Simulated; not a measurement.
Records of electronic-structure calculations.

```
1T-ZrSSe bilayer (like faces together) in a perpendicular field
1.0
     3.69642    0.00000    0.00000
    -1.84821    3.20119    0.00000
     0.00000    0.00000   26.99681
Se Zr S
2 2 2
Direct
  0.66667 0.33333 0.33337
  0.00000 0.00000 0.66663
  0.00000 0.00000 0.39446
  0.33333 0.66667 0.60554
  0.33333 0.66667 0.44627
  0.66667 0.33333 0.55378
# method: plane-wave DFT, PBE-D3(BJ), built-in PAW (and 3 further levels or steps)
# program: unnamed code
# settings of one run: cutoff 420 eV, 12×12×1 k-mesh, smearing width 0.02585 eV, 2 layers, stack 1T-ZrSSe bilayer (like faces together)
# cost: 10 runs, 3.7 min in all on 4 threads of Intel Xeon 6975P-C (Granite Rapids), shared host (the runs of this entry)
# notes: The program’s warnings: xc potential rough in thin density. Semilocal functionals give gaps that are too small, and excitons are not included. The field series itself is without spin-orbit coupling.
# gap without field: 0.563 eV
# ionisation energy, upper face: 5.76 eV
# electron affinity, upper face: 5.20 eV
# equivalent conductor thickness, atoms held: 10.0 Å
# largest split over 2k that stays linear in k at 0 V/Å: 0 eV Å
# largest split over 2k that stays linear in k at -0.2 V/Å: 0.146 eV Å
```

[Logs are printed without paths, hosts, clocks, repeated set-up lines and the standing remarks that a program may print on its own settings, such as how far it seeks lower states.]

[Hosts, paths, dates, database ids (printed as entryN), source tags and the programs' standing remarks are cut or masked in the printed files.]

[Maps of the electrostatic potential energy from the program leave out the sawtooth potential of an applied field or a dipole correction, so their vacuum need not be flat; planar profiles and work functions include it.]
